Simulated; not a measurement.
Records of electronic-structure calculations.

W2CS2 MXene bilayer (AA) in a perpendicular field. The cell holds 10 atoms: 4 S, 4 W and 2 C. Cell: a = 3.241 Å, b = 3.241 Å, c = 31.598 Å, α = 90.0°, β = 90.0°, γ = 120.0°. Regions: layer 1: W2CS2 MXene, 5 atoms (2 S, 2 W and 1 C); layer 2: W2CS2 MXene, 5 atoms (2 S, 2 W and 1 C). Vacuum lies along c. The calculation used plane-wave DFT, PBE-D3(BJ), built-in PAW (and 3 further levels or steps), with cutoff 420 eV, 18×18×1 k-mesh, smearing width 0.05 eV, 2 layers, stack W2CS2 MXene bilayer (AA), PAW set soft 2 in one of its runs. The gap without field is none, the work function, upper face is 5.04 eV and the equivalent conductor thickness, atoms held is 15.5 Å. The equivalent conductor thickness, atoms relaxed is 15.6 Å. It took 12 runs, 6.3 min in all on 4 threads of Intel Xeon Platinum 8559C (Emerald Rapids), shared host (the runs of this entry). The induced dipole equals that of a perfect conductor 15.53 Å thick, while the outer atoms lie 13.60 Å apart. Letting the atoms follow the field adds 0.03 Å to the equivalent conductor thickness: the ionic part of the response. The program's warnings: xc potential rough in thin density. There is no gap over 0.03 eV, with or without the field. The main runs have no spin polarisation; a magnetic state could lie lower and would change these results. The field series itself is without spin-orbit coupling. The MXene's terminations sit over the metal atoms of its far layer; the site over carbon or nitrogen, which some compounds prefer, was not run.

[Hosts, paths, dates, database ids (printed as entryN), source tags and the programs' standing remarks are cut or masked in the printed files.]

[Maps of the electrostatic potential energy from the program leave out the sawtooth potential of an applied field or a dipole correction, so their vacuum need not be flat; planar profiles and work functions include it.]
